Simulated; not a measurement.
# F on Pd(100): change of the work function, part 3 of 5

Wanted: Δφ(θ) for F/Pd(100), starting from the top site.

Plane-wave DFT, PBE-D3(BJ), built-in PAW (the session's first sound run).

So far, work function, upper face (eV): step 2 (the clean slab) 5.09; step 3 (37 atoms, coverage 0.111 ML, cell 3x3) 5.94.

### 4. The covered slab, k-mesh 6×6×1, coverage 0.25 ML

System of this step: Pd16F (F/Pd(100)). The cell holds 17 atoms: 16 Pd and 1 F. Cell: a = 5.501 Å, b = 5.501 Å, c = 25.814 Å, α = 90.0°, β = 90.0°, γ = 90.0°. Vacuum lies along c.

Another coverage, to see how the dipoles act on each other as their distance changes.

File input.yaml:

```yaml
crystal:
  lattice:
    - [5.5012907576, 0.0, 0.0]
    - [0.0, 5.5012907576, 0.0]
    - [0.0, 0.0, 25.8135335588]
  atoms:
    - { symbol: Pd, position: [0.25, 0.25, 0.3486543204] }
    - { symbol: Pd, position: [0.0, 0.0, 0.4240023929] }
    - { symbol: Pd, position: [0.25, 0.25, 0.4998111788] }
    - { symbol: Pd, position: [0.0, 0.0, 0.5754165165] }
    - { symbol: Pd, position: [0.25, 0.75, 0.3486543204] }
    - { symbol: Pd, position: [0.0, 0.5, 0.4240023929] }
    - { symbol: Pd, position: [0.25, 0.75, 0.4998111788] }
    - { symbol: Pd, position: [0.0, 0.5, 0.5754165165] }
    - { symbol: Pd, position: [0.75, 0.25, 0.3486543204] }
    - { symbol: Pd, position: [0.5, 0.0, 0.4240023929] }
    - { symbol: Pd, position: [0.75, 0.25, 0.4998111788] }
    - { symbol: Pd, position: [0.5, 0.0, 0.5754165165] }
    - { symbol: Pd, position: [0.75, 0.75, 0.3486543204] }
    - { symbol: Pd, position: [0.5, 0.5, 0.4240023929] }
    - { symbol: Pd, position: [0.75, 0.75, 0.4998111788] }
    - { symbol: Pd, position: [0.5, 0.5, 0.5754165165] }
    - { symbol: F, position: [0.0, 0.0, 0.6513456796] }
kpoints:
  mp_grid: { grid: [6, 6, 1] }
hamiltonian:
  xc: pbe
  dispersion: d3bj
scf:
  occupations: { method: fermi_dirac, width: 0.1 }
  convergence: { dr2_threshold: 1.0e-08 }
efield:
  axis: 3
  dipole_correction: true
  ramp_position: 0.97
  ramp_width: 0.06
relax:
  f_tol: 0.02
  max_steps: 60
  constraints: [{ sites: [0, 1, 4, 5, 8, 9, 12, 13] }]
output:
  bader: true
  dos: { projected: true, e_range: [-8, 4] }
  write_potential: true
  write_density: true
  volumetric_format: npy
  elf: true
```

Run with:

```bash
> dft run input.yaml --threads 4 --pin off --max-ram 12288MiB --backend cpu --events-out ev --progress --plain --runs-dir out
```

Numbers of over 12 decimals in the logs are rounded to 6 here.

Output:

```text
[...]
Crystal: 17 atoms, lattice volume = 781.226 Å³
Basis set: ecut = 420 eV, 15179 PW (Γ), exchange–correlation on 80×80×360 points (8 copies of the dense FFT grid, shifted against one another)
Bands: 177, of which v1, the nominal top of the filled ones, is band 148 counted from 1 (147 counted from 0)
Symmetry: 8 space group operations
[...]
k-points: 10 of 36
[...]
SCF iter   1: F=—  HF=-112375.583235 eV  |F-HF|=—  |Δ(HF+E_count)|=         —  Δρ=7.25e-3  dr2=1.71e0  ethr=1.77e-3  p=-0.290 e·Å  D=-6.72e-2 V/Å  ΔV_dip=1.73 eV  dr2_dipole=7.39e-2  V_vac-E_F(+/−)=6.60/4.86 eV  ⟨swp⟩=7.5  Hψ=7936  notcnv=0  defer=57
[...]
SCF iter  13: F=-112375.512791 eV  HF=-112375.512791 eV  |F-HF|=2.84e-8  |Δ(HF+E_count)|=   3.39e-8  Δρ=6.75e-7  dr2=6.41e-9  ethr=3.39e-12  p=-0.291 e·Å  D=-6.73e-2 V/Å  ΔV_dip=1.74 eV  dr2_dipole=1.75e-10  V_vac-E_F(+/−)=6.83/5.10 eV  ⟨swp⟩=20.2  Hψ=14280  notcnv=0
SCF 1 converged in 13 iterations: F = -112375.512791 eV  dr2 = 6.41e-9
[...]
relax step   1: F+E_penalty+E_count = -112375.51279058 eV  Δ(F+E_penalty+E_count) = +0.000e0 eV  max|allowed force component| = 2.960e-1 eV/Å  Δτ_max = 0.0000 Å  (13 SCF iters, accepted)
[...]
SCF iter  11: F=-112375.517094 eV  HF=-112375.517093 eV  |F-HF|=3.20e-8  |Δ(HF+E_count)|=   8.79e-8  Δρ=5.89e-7  dr2=6.18e-9  ethr=3.39e-12  p=-0.298 e·Å  D=-6.89e-2 V/Å  ΔV_dip=1.78 eV  dr2_dipole=2.06e-10  V_vac-E_F(+/−)=6.87/5.10 eV  ⟨swp⟩=13.2  Hψ=11893  notcnv=0
SCF 2 converged in 11 iterations: F = -112375.517094 eV  dr2 = 6.18e-9
[...]
relax step   2: F+E_penalty+E_count = -112375.51709353 eV  Δ(F+E_penalty+E_count) = -4.303e-3 eV  max|allowed force component| = 1.043e-1 eV/Å  Δτ_max = 0.0332 Å  (11 SCF iters, accepted)
SCF iter   1: F=—  HF=-112375.518554 eV  |F-HF|=—  |Δ(HF+E_count)|=         —  Δρ=6.16e-4  dr2=6.15e-3  ethr=2.82e-6  p=-0.298 e·Å  D=-6.89e-2 V/Å  ΔV_dip=1.78 eV  dr2_dipole=1.72e-3  V_vac-E_F(+/−)=6.87/5.09 eV  ⟨swp⟩=3.0  Hψ=3670  notcnv=0  defer=39
[...]
SCF iter   9: F=-112375.517719 eV  HF=-112375.517719 eV  |F-HF|=2.72e-8  |Δ(HF+E_count)|=   8.54e-8  Δρ=5.00e-7  dr2=6.29e-9  ethr=3.39e-12  p=-0.293 e·Å  D=-6.78e-2 V/Å  ΔV_dip=1.75 eV  dr2_dipole=2.57e-10  V_vac-E_F(+/−)=6.85/5.10 eV  ⟨swp⟩=12.1  Hψ=12084  notcnv=0
SCF 3 converged in 9 iterations: F = -112375.517719 eV  dr2 = 6.29e-9
relax step   3: F+E_penalty+E_count = -112375.51771883 eV  Δ(F+E_penalty+E_count) = -6.253e-4 eV  max|allowed force component| = 1.666e-2 eV/Å  Δτ_max = 0.0098 Å  (9 SCF iters, accepted)
[...]
SCF converged after 9 iterations
Free energy (F): -112375.517719 eV
[...]
Internal energy: -112374.473112 eV  (E = F + TS)
E sigma→0 (E₀):  -112374.995415 eV
Entropy (-TS):   -1.044607 eV (-61.447 meV/atom)
Fermi energy:    1.923289 eV
Dipole field:    D = -0.067822 V/Å  (p = -0.292808 e·Å, saw-weighted, corrected)
Work function:   Φ+ = 6.8466 eV   Φ− = 5.0958 eV
[...]
--- Forces (eV/Å), atoms counted from 1 ---
  atom   1  Pd    -0.00756698    -0.00756698    -0.03254407
  atom   2  Pd     0.00000000    -0.00000000     0.02254472
  atom   3  Pd     0.00126623     0.00126623     0.00336357
  atom   4  Pd    -0.00000000     0.00000000    -0.01061274
  atom   5  Pd    -0.00756698     0.00756698    -0.03254407
  atom   6  Pd     0.00000000    -0.00000000     0.07272476
  atom   7  Pd     0.00126623    -0.00126623     0.00336357
  atom   8  Pd    -0.00000000     0.00000000    -0.00521392
  atom   9  Pd     0.00756698    -0.00756698    -0.03254407
  atom  10  Pd     0.00000000    -0.00000000     0.07272476
  atom  11  Pd    -0.00126623     0.00126623     0.00336357
  atom  12  Pd     0.00000000     0.00000000    -0.00521392
  atom  13  Pd     0.00756698     0.00756698    -0.03254407
  atom  14  Pd    -0.00000000     0.00000000    -0.04797248
  atom  15  Pd    -0.00126623    -0.00126623     0.00336357
  atom  16  Pd     0.00000000    -0.00000000     0.00106166
  atom  17  F      0.00000000     0.00000000     0.01666289
  max |Σ_I F_I| component: 1.63e-5 eV/Å
--- Band table (eV; the first three rows and the last of 10) ---
  k-point 0: bands = [... 144 lower, 2.0204, 2.0204, 2.0486, 2.2099, 2.2177, 2.4911, 2.5688, 3.4627, ... 25 higher]
  k-point 1: bands = [... 144 lower, 1.8587, 2.0085, 2.0124, 2.0541, 2.2426, 2.2971, 2.3462, 2.4650, ... 25 higher]
  k-point 2: bands = [... 144 lower, 1.8110, 1.8131, 1.8719, 1.8911, 1.9249, 2.0318, 2.0476, 2.0544, ... 25 higher]
  k-point 9: bands = [... 144 lower, 1.4289, 1.5281, 1.5281, 1.7483, 1.9195, 1.9195, 1.9324, 1.9386, ... 25 higher]
--- Relaxed structure (3 steps of the walk, 3 accepted, 0 SCFs on fresh bases) ---
  F+E_penalty+E_count = -112375.51771883 eV   max|allowed force component| = 1.666e-2 eV/Å
  atoms:
    - { symbol: Pd, position: [0.25, 0.25, 0.348654] }
    - { symbol: Pd, position: [0.0, 0.0, 0.424002] }
    - { symbol: Pd, position: [0.249273, 0.249273, 0.499523] }
    - { symbol: Pd, position: [1.0994691546685634e-18, 0.0, 0.576623] }
    - { symbol: Pd, position: [0.25, 0.75, 0.348654] }
    - { symbol: Pd, position: [0.0, 0.5, 0.424002] }
    - { symbol: Pd, position: [0.249273, 0.750727, 0.499523] }
    - { symbol: Pd, position: [-2.7683500474923024e-19, 0.5, 0.575113] }
    - { symbol: Pd, position: [0.75, 0.25, 0.348654] }
    - { symbol: Pd, position: [0.5, 0.0, 0.424002] }
    - { symbol: Pd, position: [0.750727, 0.249273, 0.499523] }
    - { symbol: Pd, position: [0.5, 0.0, 0.575113] }
    - { symbol: Pd, position: [0.75, 0.75, 0.348654] }
    - { symbol: Pd, position: [0.5, 0.5, 0.424002] }
    - { symbol: Pd, position: [0.750727, 0.750727, 0.499523] }
    - { symbol: Pd, position: [0.5, 0.5, 0.574845] }
    - { symbol: F, position: [6.391660647209269e-19, 0.0, 0.652047] }
--- Bader charges: 17 sites ---
  site symbol  charge [e]  shift [e]
     0     Pd     -0.0302     0.0000
     1     Pd      0.0309     0.0000
     2     Pd      0.0228     0.0000
     3     Pd      0.2891     0.0013
     4     Pd     -0.0302     0.0000
     5     Pd      0.0318     0.0000
     6     Pd      0.0228     0.0000
     7     Pd      0.0762     0.0000
     8     Pd     -0.0302     0.0000
     9     Pd      0.0318     0.0000
    10     Pd      0.0228     0.0000
    11     Pd      0.0762     0.0000
    12     Pd     -0.0302     0.0000
    13     Pd      0.0281     0.0000
    14     Pd      0.0228     0.0000
    15     Pd      0.0182     0.0000
    16      F     -0.5529     0.0013
  estimated error of the sums over rays = 2.5e-4 e
```

Elapsed: 2.9 min, on 4 threads of Arm Neoverse V1, shared host; peak memory 3.4 GiB; 11 min of CPU time.

The steps of the relaxation:

| step | energy less that of the first step (eV) | largest force component (eV/Å) |
| --- | --- | --- |
| 1 | 0.0000 | 0.2960 |
| 2 | -0.0043 | 0.1043 |
| 3 | -0.0049 | 0.0167 |

Forces are held to the 8 operations that the run works with; a distortion that breaks them can't arise in this run.

The atoms that moved most (Å):

| atom | dx | dy | dz | length |
| --- | --- | --- | --- | --- |
| Pd4 | 0.000 | 0.000 | 0.031 | 0.031 |
| F17 | 0.000 | 0.000 | 0.018 | 0.018 |
| Pd16 | 0.000 | 0.000 | -0.015 | 0.015 |
| Pd3 | -0.004 | -0.004 | -0.007 | 0.009 |
| Pd11 | 0.004 | -0.004 | -0.007 | 0.009 |
| Pd7 | -0.004 | 0.004 | -0.007 | 0.009 |
| Pd15 | 0.004 | 0.004 | -0.007 | 0.009 |
| Pd12 | 0.000 | 0.000 | -0.008 | 0.008 |

The relaxed structure:

```xyz
17
Lattice="5.5013 0.0000 0.0000 0.0000 5.5013 0.0000 0.0000 0.0000 25.8135" Properties=species:S:1:pos:R:3
Pd    1.3753    1.3753    9.0000
Pd    0.0000    0.0000   10.9450
Pd    1.3713    1.3713   12.8945
Pd    0.0000    0.0000   14.8847
Pd    1.3753    4.1260    9.0000
Pd    0.0000    2.7506   10.9450
Pd    1.3713    4.1300   12.8945
Pd    0.0000    2.7506   14.8457
Pd    4.1260    1.3753    9.0000
Pd    2.7506    0.0000   10.9450
Pd    4.1300    1.3713   12.8945
Pd    2.7506    0.0000   14.8457
Pd    4.1260    4.1260    9.0000
Pd    2.7506    2.7506   10.9450
Pd    4.1300    4.1300   12.8945
Pd    2.7506    2.7506   14.8388
F     0.0000    0.0000   16.8316
```

This step gave:

- energy at zero smearing: -112374.9954 eV
- work function, upper face: 6.847 eV
- work function, lower face: 5.096 eV
- dipole along the normal: -0.2928 e·Å
- step between the vacuum levels: 1.751 eV

The density of states has structure finer than the step of the table below, so its rows give means over 0.25 eV, whole bins alone (the curve runs from -8 to 1.98 eV). Peaks (eV: height): -2.410: 80.9, -2.170: 97.5, -1.680: 55.3, -1.530: 51.2, -0.900: 50.9, -0.480: 51.0, 0.000: 52.1.

The density of states by energy, zero at the Fermi level; means over each step:

energy (eV), density of states (states/eV a cell) and a bar:
```
    -6.75        0.0 
    -6.50        0.4 
    -6.25        1.2 #
    -6.00        1.3 #
    -5.75        1.4 #
    -5.50        1.6 #
    -5.25        3.3 ##
    -5.00       10.8 #######
    -4.75       24.2 #################
    -4.50       31.8 ######################
    -4.25       25.7 ##################
    -4.00       33.4 #######################
    -3.75       30.8 #####################
    -3.50       30.6 #####################
    -3.25       26.1 ##################
    -3.00       26.6 ##################
    -2.75       29.3 ####################
    -2.50       43.9 ##############################
    -2.25       36.2 #########################
    -2.00       25.2 #################
    -1.75       35.4 ########################
    -1.50       37.3 #########################
    -1.25       30.0 ####################
    -1.00       39.3 ###########################
    -0.75       35.5 ########################
    -0.50       42.1 #############################
    -0.25       39.0 ###########################
     0.00       37.1 #########################
     0.25       11.1 ########
     0.50        4.3 ###
     0.75        5.8 ####
     1.00        4.6 ###
     1.25        3.5 ##
     1.50        4.7 ###
     1.75        4.2 ###
```

Projected DOS per atom over height of the atomic layer and energy from the Fermi level. Layers: Pd4 Pd4 Pd4 Pd4 F from below.

Values in states/eV, 22 rows by 5 columns, each cell a mean:
```
0.03 0.04 0.04 0.04 0.05
0.04 0.05 0.05 0.06 0.05
0.07 0.09 0.11 0.13 0.14
0.36 0.21 0.21 0.42 0.20
1.78 2.20 2.23 1.79 0.41
2.71 1.91 1.94 2.72 0.74
2.86 1.76 1.58 2.70 0.80
2.50 1.66 1.66 2.25 0.69
2.44 1.11 1.14 2.23 0.99
2.45 2.31 2.33 2.18 0.73
1.76 1.96 2.35 1.51 1.57
1.42 1.42 1.42 1.37 1.72
1.59 1.85 1.62 1.80 1.74
1.09 2.17 2.02 1.38 1.04
0.59 2.44 2.41 0.83 0.97
0.12 0.58 0.67 0.32 1.06
0.02 0.03 0.03 0.03 0.07
0.01 0.01 0.01 0.01 0.02
0.00 0.00 0.00 0.00 0.01
0.00 0.00 0.00 0.00 0.00
0.00 0.00 0.00 0.00 0.00
0.00 0.00 0.00 0.00 0.00
```
Columns: height of the atomic layer (Å) from 9 to 16.8; rows upwards: energy from the Fermi level (eV) from -7.96 to 1.95.

Electrostatic potential energy in the ca plane at fractional y = 0.000, with atoms of Pd and F within 0.2 Å of it. With pseudopotentials it is smooth inside the atoms' cores, unlike the true potential.

Ten even steps from '0' (-55 eV) to '9' (9 eV), each cell a mean:
```
99999972002699998610037622599999999999999999
99999985335899999753368977999999999999999999
99999998778999999987789999999999999999999999
99989999889999899998899999999999999999999999
99999998778999999887789999999999999999999999
99999985335899999742368999999999999999999999
99999972002699998510037999999999999999999999
99999961001699998500037999999999999999999999
99999974113799998620158999999999999999999999
99999987557899999865679999999999999999999999
99999998888999899988899999999999999999999999
99999998888999899988899999999999999999999999
99999987557899999865579999999999999999999999
99999973113799998630147744799999999999999999
99999961001699998500026512499999999999999999
```
Columns run along c (16.0 Å, from fractional 0.30 to 0.92 of the cell; values clipped at the 3rd and 97th percentile), rows up along a (5.5 Å). Atoms in or near the plane, at fractional coordinates: Pd at (0.42, 0.00), Pd at (0.58, 0.00), Pd at (0.42, 0.50), Pd at (0.58, 0.50), F at (0.65, 0.00).

Valence density in the ca plane at fractional y = 0.000, with atoms of Pd and F within 0.2 Å of it. It is the smooth field of the valence electrons, not physical close to the nuclei.

Values in units of 1e0 e/Å³, 8 rows by 16 columns, each cell a mean:
```
0.1 0.2 2.2 6.5 0.4 0.2 2.8 6.0 1.7 3.0 0.0 0.0 0.0 0.0 0.0 0.0
0.1 0.2 0.3 0.6 0.2 0.3 0.3 0.5 0.1 0.1 0.0 0.0 0.0 0.0 0.0 0.0
0.1 0.2 0.5 1.3 0.3 0.2 0.7 1.1 0.1 0.0 0.0 0.0 0.0 0.0 0.0 0.0
0.1 0.1 3.1 8.9 0.5 0.2 4.4 7.8 0.2 0.0 0.0 0.0 0.0 0.0 0.0 0.0
0.1 0.2 2.2 6.5 0.4 0.2 3.1 5.7 0.2 0.0 0.0 0.0 0.0 0.0 0.0 0.0
0.1 0.2 0.3 0.6 0.2 0.3 0.4 0.5 0.1 0.0 0.0 0.0 0.0 0.0 0.0 0.0
0.1 0.2 0.5 1.3 0.3 0.2 0.6 1.2 0.3 0.4 0.0 0.0 0.0 0.0 0.0 0.0
0.1 0.1 3.1 8.9 0.5 0.2 3.8 8.1 2.6 4.7 0.1 0.0 0.0 0.0 0.0 0.0
```
Columns run along c (16.0 Å, from fractional 0.30 to 0.92 of the cell), rows up along a (5.5 Å). Atoms in or near the plane, at fractional coordinates: Pd at (0.42, 0.00), Pd at (0.58, 0.00), Pd at (0.42, 0.50), Pd at (0.58, 0.50), F at (0.65, 0.00).

ELF in the ca plane at fractional y = 0.000, with atoms of Pd and F within 0.2 Å of it. It is the smooth field of the valence electrons, not physical close to the nuclei.

Values, 8 rows by 16 columns, each cell a mean:
```
0.14 0.18 0.34 0.46 0.22 0.18 0.35 0.44 0.48 0.73 0.18 0.00 0.00 0.00 0.00 0.00
0.17 0.20 0.21 0.24 0.21 0.20 0.22 0.23 0.18 0.36 0.07 0.00 0.00 0.00 0.00 0.00
0.16 0.19 0.23 0.31 0.20 0.19 0.25 0.28 0.07 0.02 0.01 0.00 0.00 0.00 0.00 0.00
0.13 0.17 0.38 0.44 0.23 0.17 0.41 0.44 0.16 0.01 0.00 0.00 0.00 0.00 0.00 0.00
0.13 0.18 0.34 0.45 0.22 0.17 0.38 0.45 0.14 0.01 0.00 0.00 0.00 0.00 0.00 0.00
0.17 0.20 0.21 0.24 0.21 0.20 0.21 0.22 0.06 0.05 0.02 0.00 0.00 0.00 0.00 0.00
0.16 0.19 0.23 0.31 0.20 0.20 0.25 0.30 0.27 0.53 0.10 0.00 0.00 0.00 0.00 0.00
0.13 0.17 0.38 0.44 0.24 0.17 0.35 0.42 0.50 0.71 0.21 0.00 0.00 0.00 0.00 0.00
```
Columns run along c (16.0 Å, from fractional 0.30 to 0.92 of the cell), rows up along a (5.5 Å). Atoms in or near the plane, at fractional coordinates: Pd at (0.42, 0.00), Pd at (0.58, 0.00), Pd at (0.42, 0.50), Pd at (0.58, 0.50), F at (0.65, 0.00).

The relaxation took 3 steps and lowered the energy by 0.0049 eV; the largest force on the free atoms ends at 0.017 eV/Å.

By hand: a sheet of dipoles makes a step −p/(ε₀A) in the electron's potential. With e/ε₀ = 180.95 V·Å, p = -0.2928 e·Å and A = 30.26 Å², that is −180.95 × (-0.2928) / 30.26 = +1.751 eV, and the two vacuum levels of the run differ by +1.751 eV.

The covered face has 6.85 eV, +1.75 eV against the clean one; the bare back face has moved by +0.00 eV, a measure of how thin the slab is.

### 5. The covered slab, k-mesh 6×6×1, coverage 0.5 ML

System of this step: Pd8F (F/Pd(100)). The cell holds 18 atoms: 16 Pd and 2 F. Cell: a = 5.501 Å, b = 5.501 Å, c = 25.814 Å, α = 90.0°, β = 90.0°, γ = 90.0°. Vacuum lies along c.

Another coverage, to see how the dipoles act on each other as their distance changes.

input.yaml, as its differences from that of step 4:

```diff
@@ -23,2 +23,3 @@
     - { symbol: F, position: [0.0, 0.0, 0.6513456796] }
+    - { symbol: F, position: [0.5, 0.5, 0.6513456796] }
 kpoints:
@@ -46,2 +47 @@
   volumetric_format: npy
-  elf: true
```

Output:

```text
[...]
Crystal: 18 atoms, lattice volume = 781.226 Å³
Basis set: ecut = 420 eV, 15179 PW (Γ), exchange–correlation on 80×80×360 points (8 copies of the dense FFT grid, shifted against one another)
Bands: 182, of which v1, the nominal top of the filled ones, is band 151 counted from 1 (150 counted from 0)
Symmetry: 16 space group operations
[...]
2     Pd      0.0131     0.0000
     3     Pd      0.3089     0.0018
     4     Pd     -0.0300     0.0000
     5     Pd      0.0336     0.0000
     6     Pd      0.0131     0.0000
     7     Pd      0.1648     0.0000
[...]
14     Pd      0.0131     0.0000
    15     Pd      0.3089     0.0018
    16      F     -0.5014     0.0018
    17      F     -0.5014     0.0018
  estimated error of the sums over rays = 2.8e-4 e
[key lines of the parts left out:]
SCF converged after 9 iterations
Free energy (F): -113182.916250 eV
Fermi energy:    1.573807 eV
Dipole field:    D = -0.116138 V/Å  (p = -0.501406 e·Å, saw-weighted, corrected)
Work function:   Φ+ = 8.0942 eV   Φ− = 5.0963 eV
```

Elapsed: 3.6 min, on 4 threads; peak memory 3.5 GiB; 14 min of CPU time.

Step by step:

| step | energy less that of the first step (eV) | largest force component (eV/Å) |
| --- | --- | --- |
| 1 | 0.0000 | 0.6547 |
| 2 | -0.0283 | 0.1926 |
| 3 | -0.0308 | 0.0286 |
| 4 | -0.0310 | 0.0009 |

Forces are held to the 16 operations that the run works with; a distortion that breaks them can't arise in this run.

The atoms that moved most (Å):

| atom | dx | dy | dz | length |
| --- | --- | --- | --- | --- |
| F18 | 0.000 | 0.000 | -0.038 | 0.038 |
| F17 | 0.000 | 0.000 | -0.038 | 0.038 |
| Pd8 | 0.000 | 0.000 | 0.020 | 0.020 |
| Pd12 | 0.000 | 0.000 | 0.020 | 0.020 |
| Pd11 | 0.000 | 0.000 | -0.007 | 0.007 |
| Pd15 | 0.000 | 0.000 | -0.007 | 0.007 |
| Pd7 | 0.000 | 0.000 | -0.007 | 0.007 |
| Pd3 | 0.000 | 0.000 | -0.007 | 0.007 |

Final coordinates:

```cif
data_structure
_symmetry_space_group_name_H-M 'P 1'
_symmetry_Int_Tables_number 1
_cell_length_a 5.5013
_cell_length_b 5.5013
_cell_length_c 25.8135
_cell_angle_alpha 90.000
_cell_angle_beta 90.000
_cell_angle_gamma 90.000
_cell_volume 781.23
loop_
_atom_site_label
_atom_site_type_symbol
_atom_site_fract_x
_atom_site_fract_y
_atom_site_fract_z
_atom_site_occupancy
Pd1 Pd 0.25000 0.25000 0.34865 1
Pd2 Pd 0.00000 0.00000 0.42400 1
Pd3 Pd 0.25000 0.25000 0.49955 1
Pd4 Pd 0.00000 0.00000 0.57544 1
Pd5 Pd 0.25000 0.75000 0.34865 1
Pd6 Pd 0.00000 0.50000 0.42400 1
Pd7 Pd 0.25000 0.75000 0.49955 1
Pd8 Pd 0.00000 0.50000 0.57620 1
Pd9 Pd 0.75000 0.25000 0.34865 1
Pd10 Pd 0.50000 0.00000 0.42400 1
Pd11 Pd 0.75000 0.25000 0.49955 1
Pd12 Pd 0.50000 0.00000 0.57620 1
Pd13 Pd 0.75000 0.75000 0.34865 1
Pd14 Pd 0.50000 0.50000 0.42400 1
Pd15 Pd 0.75000 0.75000 0.49955 1
Pd16 Pd 0.50000 0.50000 0.57544 1
F17 F 0.00000 0.00000 0.64986 1
F18 F 0.50000 0.50000 0.64986 1
```

The density of states has structure finer than the step of the table below, so its rows give means over 0.25 eV, whole bins alone (the curve runs from -8 to 1.98 eV). Peaks (eV: height): -4.060: 65.3, -3.520: 55.0, -2.920: 77.1, -2.380: 60.7, -1.680: 62.7, -1.560: 59.8, 0.000: 76.5.

Density of states against energy, zero at the Fermi level; means over each step:

| energy (eV) | density of states (states/eV a cell) |
| --- | --- |
| -6.75 | 0 |
| -6.50 | 0.510 |
| -6.25 | 1.18 |
| -6.00 | 1.32 |
| -5.75 | 1.44 |
| -5.50 | 1.69 |
| -5.25 | 5.04 |
| -5.00 | 15.0 |
| -4.75 | 24.5 |
| -4.50 | 32.7 |
| -4.25 | 24.7 |
| -4.00 | 40.2 |
| -3.75 | 34.5 |
| -3.50 | 28.5 |
| -3.25 | 26.4 |
| -3.00 | 31.6 |
| -2.75 | 35.3 |
| -2.50 | 43.3 |
| -2.25 | 30.2 |
| -2.00 | 27.5 |
| -1.75 | 35.8 |
| -1.50 | 39.7 |
| -1.25 | 29.5 |
| -1.00 | 37.0 |
| -0.75 | 38.5 |
| -0.50 | 38.9 |
| -0.25 | 41.2 |
| 0.00 | 38.0 |
| 0.25 | 14.4 |
| 0.50 | 4.48 |
| 0.75 | 4.20 |
| 1.00 | 5.16 |
| 1.25 | 4.44 |
| 1.50 | 4.19 |
| 1.75 | 4.89 |

The relaxation took 4 steps and lowered the energy by 0.031 eV; the largest force on the free atoms ends at 9.2e-4 eV/Å.

The covered face has 8.09 eV, +3.00 eV against the clean one; the bare back face has moved by +0.00 eV, a measure of how thin the slab is.

(Part 3 of 5 ends here.)

[Logs are printed without paths, hosts, clocks, repeated set-up lines and the standing remarks that a program may print on its own settings, such as how far it seeks lower states.]

[Hosts, paths, dates, database ids (printed as entryN), source tags and the programs' standing remarks are cut or masked in the printed files.]

[Maps of the electrostatic potential energy from the program leave out the sawtooth potential of an applied field or a dipole correction, so their vacuum need not be flat; planar profiles and work functions include it.]

[The density of states shown here was stored with 400 of the rows of the run's finer table, so its peaks can read low, often by over a quarter, or be missed, and its means over a window can be off by a tenth or more.]
